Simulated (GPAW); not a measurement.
# Au chain with an Ag atom bridging one bond: current against bias, fitted and tested on a withheld row

System: Au chain with an Ag atom bridging one bond, 10 Au and 1 Ag in the cell. Cell as run: a = 9.000, b = 9.000, c = 26.200 Å, angles 90.0, 90.0, 90.0°, 11 atoms. From the study “The basis that the transmission of a Au chain with an Ag atom bridging one bond needs”.

Method: GPAW LCAO, PAW setups; Landauer transmission from Green's functions with principal layers (ASE), zero bias; GPAW LCAO, PAW setups; Landauer transmission from Green's functions with principal layers (ASE), zero bias (GPAW 26.7.0). Settings shared by all rows: DZP basis, PBE, grid spacing 0.2 Å, smearing width 0.1 eV, energies (-2, 2, 0.05) eV, broadening 0.0001 eV, 1×1×3 SCF mesh, 15 k-points along the leads, period 7.8 Å, temperature 200 K. The geometry was built from estimated bond lengths and not relaxed, so the numbers describe this model structure. The run had no spin polarisation, so a magnetic state, which chains and small molecules with open shells often have, wasn't tested. Spin-orbit coupling is left out, which matters for the heavy atoms here. The currents use the zero-bias T(E) throughout, which holds only while the bias is small against the distance to the nearest feature.

Current through one cell, from the zero-bias transmission. not self-consistent under bias; the bias window is split evenly.

Results; the value marked ? is withheld:

```tsv
bias (V)	current (μA)
0.1	7.7
0.2	15.5
0.5	41.3
1	?
1.5	144.4
2	204.3
```

Q: Choose a law, fit it, and give the withheld current (bias = 1 V).

**Law.** With a transmission fixed at zero bias and a window split evenly, the current is odd in the bias: the first term is the conductance and the next ones follow the change of the transmission across the window. In symbols, I = c1 V + c3 V³ + c5 V⁵, with current in μA.

**Fit.** Least squares on 5 rows gives c1 = 79.644, c3 = 9.6678 and c5 = -1.0104.

```tsv
bias (V)	computed	fit	computed − fit
0.1	7.7	7.97	-0.27
0.2	15.5	16.01	-0.51
0.5	41.3	41.00	0.30
1.5	144.4	144.42	-0.02
2	204.3	204.30	0.00
```

In this fit the linear term is a conductance of 1.03 G₀ (G₀ = 77.48 μS).

**Prediction.** At bias = 1 V the law predicts 88.30 μA. The computed value is 89.9 μA, 1.60 above the prediction (1.8 % of it). The row lies between fitted rows, so this is an interpolation. The miss is 5.5 times the rms residual of the fit, 0.29.

The run (GPAW, transmission, PBE, LCAO, AgAu10, 11 atoms, k-mesh 1×1×3, basis dzp, transverse mesh 1×1) took 65 s on 1 thread of AMD EPYC 7R43 (Zen 3), shared host.

[Logs are printed without paths, hosts, clocks, repeated set-up lines and the standing remarks that a program may print on its own settings, such as how far it seeks lower states.]

[Hosts, paths, dates, database ids (printed as entryN), source tags and the programs' standing remarks are cut or masked in the printed files.]
